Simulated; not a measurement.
# Does disorder add resistance in series? Al(111) layers with 25 % Ru

Two lengths of the disordered region are known. What area resistance does the third give?

Set-up. Plane waves with PAW datasets at their recommended cutoffs (420 eV for most), Fermi-Dirac smearing; ballistic transmission by layer matching. The area resistance is RA = A (h/2e²)(1/T − 1/N), with T the zone-mean transmission per spin and N the lead's channels, both averaged over a few energies near the Fermi level; for magnets each spin is taken apart, with h/e², and the two conduct in parallel. Lateral cell 2x2, PBE, a fresh random draw for each length.

Results; the value marked ? is to be predicted:

| length (Å) | channels N | RA (fΩ m²) |
| --- | --- | --- |
| 9.35 | 5.477 | 1.12 |
| 18.7 | 5.490 | 1.99 |
| 28.0 | 5.470 | ? |

Worked fit:

Ohm's law makes RA linear in the length: the slope is (1.99 − 1.12)/(18.7 − 9.35) = 0.0934 fΩ m² per Å, or 93 µΩ cm. Then 1.99 + 0.0934 × 9.35. Predicted: 2.86 fΩ m².

Check against the run:

3.46 fΩ m², so the prediction is 17 % too low. The three lengths together give 125 µΩ cm. Single draws scatter; these runs don't part the causes of the miss, and leave the question open.

**Limits.** The scatterers repeat sideways with the small cell. The slope is a raw one; a model of isotropic scattering puts it 1.00 times the bulk value over these lengths. Atoms sit unrelaxed on the host's lattice, and the pair may not mix at random in practice.

Wall times in the study that this comes from, which may hold more runs than are used here (SCF and transmission, PBE, k-mesh 5×5×1, cutoff 420 eV), all on 4 threads of Arm Neoverse V1, shared host:

| formula | atoms | wall time |
| --- | --- | --- |
| Al9Ru | 40 | 4 min |
| Al6Ru | 56 | 10 min |
| Al5Ru | 72 | 14 min |
